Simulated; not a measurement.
# Calculated records

1T-BiTeI monolayer in a perpendicular field. The cell holds 3 atoms: 1 I, 1 Bi and 1 Te. Its edges and angles: a = 4.284 Å, b = 4.284 Å, c = 21.743 Å, α = 90.0°, β = 90.0°, γ = 120.0°. Vacuum lies along c. The calculation used plane-wave DFT, LDA, built-in PAW (and 3 further levels or steps), with cutoff 420 eV, 12×12×1 k-mesh, smearing width 0.02585 eV, 1 layers, stack 1T-BiTeI monolayer in one of its runs. The gap without field is 1.51 eV, the ionisation energy, upper face is 5.72 eV and the electron affinity, upper face is 4.21 eV. The step between the vacuum levels is -0.299 eV and the equivalent conductor thickness, atoms held is 6.05 Å. The largest split over 2k that stays linear in k at 0 V/Å is 2.48 eV Å. The largest split over 2k that stays linear in k at -0.2 V/Å is 2.47 eV Å. It took 10 runs, 4.8 min in all on 4 threads of Arm Neoverse V2, shared host (the runs of this entry). The induced dipole equals that of a perfect conductor 6.05 Å thick, while the outer atoms lie 3.74 Å apart; an out-of-plane ε follows only once a thickness t is chosen, by 1 − 1/ε = 6.05 Å / t. The two faces differ: the vacuum level above lies 0.30 eV lower than the one below. The program's warnings: xc potential rough in thin density. Semilocal functionals give gaps that are too small, and excitons are not included. The field series itself is without spin-orbit coupling.

[Hosts, paths, dates, database ids (printed as entryN), source tags and the programs' standing remarks are cut or masked in the printed files.]

[Maps of the electrostatic potential energy from the program leave out the sawtooth potential of an applied field or a dipole correction, so their vacuum need not be flat; planar profiles and work functions include it.]
